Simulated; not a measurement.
# Calculated records

## Ti2NF2 MXene monolayer in a perpendicular field

The cell holds 5 atoms: 2 F, 2 Ti and 1 N. Cell: a = 3.026 Å, b = 3.026 Å, c = 22.668 Å, α = 90.0°, β = 90.0°, γ = 120.0°. Vacuum lies along c.

* method: plane-wave DFT, PBE-D3(BJ), built-in PAW (set soft_1); PAW set soft_1 (and 1 further level or step)
* program: unnamed code
* settings of one run: cutoff 420 eV, 18×18×1 k-mesh, smearing width 0.02585 eV, 1 layers, stack Ti2NF2 MXene monolayer, PAW set soft 1
* cost: 4 runs, 2.8 min in all on 2 threads of Arm Neoverse V1, shared host (the runs of this entry)
* notes: The program’s warnings: xc potential rough in thin density. The first relaxation ran with spin and lost its moment, and the later runs have none; other magnetic states were not tried. The MXene’s terminations sit over the metal atoms of its far layer; the site over carbon or nitrogen, which some compounds prefer, was not run.
* gap without field: none
* work function, upper face: 4.43 eV
* equivalent conductor thickness, atoms held: 4.93 Å

The induced dipole equals that of a perfect conductor 4.93 Å thick, while the outer atoms lie 4.67 Å apart. There is no gap over 0.03 eV, with or without the field.

### H-SiSi-Cl chair monolayer in a perpendicular field

The cell holds 4 atoms: 1 Cl, 2 Si and 1 H. Cell: a = 3.877 Å, b = 3.877 Å, c = 22.306 Å, α = 90.0°, β = 90.0°, γ = 120.0°. Vacuum lies along c.

- method: plane-wave DFT, PBE-D3(BJ), built-in PAW (set soft_1); PAW set soft_1 (and 1 further level or step)
- program: unnamed code
- settings of one run: cutoff 420 eV, 18×18×1 k-mesh, smearing width 0.02585 eV, 1 layers, stack H-SiSi-Cl chair monolayer, PAW set soft 1
- cost: 4 runs, 86 s in all on 2 threads of Arm Neoverse V1, shared host (the runs of this entry)
- notes: The program’s warnings: xc potential rough in thin density. Semilocal functionals give gaps that are too small, and excitons are not included.
- gap without field: 1.87 eV
- ionisation energy, upper face: 4.89 eV
- electron affinity, upper face: 3.02 eV
- step between the vacuum levels: -1.11 eV
- equivalent conductor thickness, atoms held: 4.66 Å

The induced dipole equals that of a perfect conductor 4.66 Å thick, while the outer atoms lie 4.31 Å apart; an out-of-plane ε follows only once a thickness t is chosen, by 1 − 1/ε = 4.66 Å / t. The two faces differ: the vacuum level above lies 1.11 eV lower than the one below.

### Al2SeTe monolayer in a perpendicular field

The cell holds 4 atoms: 1 Te, 2 Al and 1 Se. Cell: a = 3.902 Å, b = 3.902 Å, c = 23.017 Å, α = 90.0°, β = 90.0°, γ = 120.0°. Vacuum lies along c.

```xyz
4
Lattice="3.9020 0.0000 0.0000 -1.9510 3.3792 0.0000 0.0000 0.0000 23.0167" Properties=species:S:1:pos:R:3
Te    0.0000    2.2528    9.0000
Al    0.0000    0.0000   10.3669
Al    0.0000    0.0000   12.9218
Se    0.0000    2.2528   14.0167
```

- method: plane-wave DFT, PBE-D3(BJ), built-in PAW (set soft_1); PAW set soft_1 (and 1 further level or step)
- program: unnamed code
- settings of one run: cutoff 420 eV, 12×12×1 k-mesh, smearing width 0.02585 eV, 1 layers, stack Al2SeTe monolayer, PAW set soft 1
- cost: 4 runs, 2.5 min in all on 2 threads of Arm Neoverse V1, shared host (the runs of this entry)
- notes: The program’s warnings: xc potential rough in thin density. Semilocal functionals give gaps that are too small, and excitons are not included. Spin-orbit coupling is left out, which matters for the bands of elements this heavy.
- gap without field: 1.57 eV
- ionisation energy, upper face: 5.33 eV
- electron affinity, upper face: 3.76 eV
- step between the vacuum levels: 0.158 eV
- equivalent conductor thickness, atoms held: 7.08 Å

The induced dipole equals that of a perfect conductor 7.08 Å thick, while the outer atoms lie 5.02 Å apart; an out-of-plane ε follows only once a thickness t is chosen, by 1 − 1/ε = 7.08 Å / t. The two faces differ: the vacuum level above lies 0.16 eV higher than the one below.

[Logs are printed without paths, hosts, clocks, repeated set-up lines and the standing remarks that a program may print on its own settings, such as how far it seeks lower states.]

[Hosts, paths, dates, database ids (printed as entryN), source tags and the programs' standing remarks are cut or masked in the printed files.]

[Maps of the electrostatic potential energy from the program leave out the sawtooth potential of an applied field or a dipole correction, so their vacuum need not be flat; planar profiles and work functions include it.]
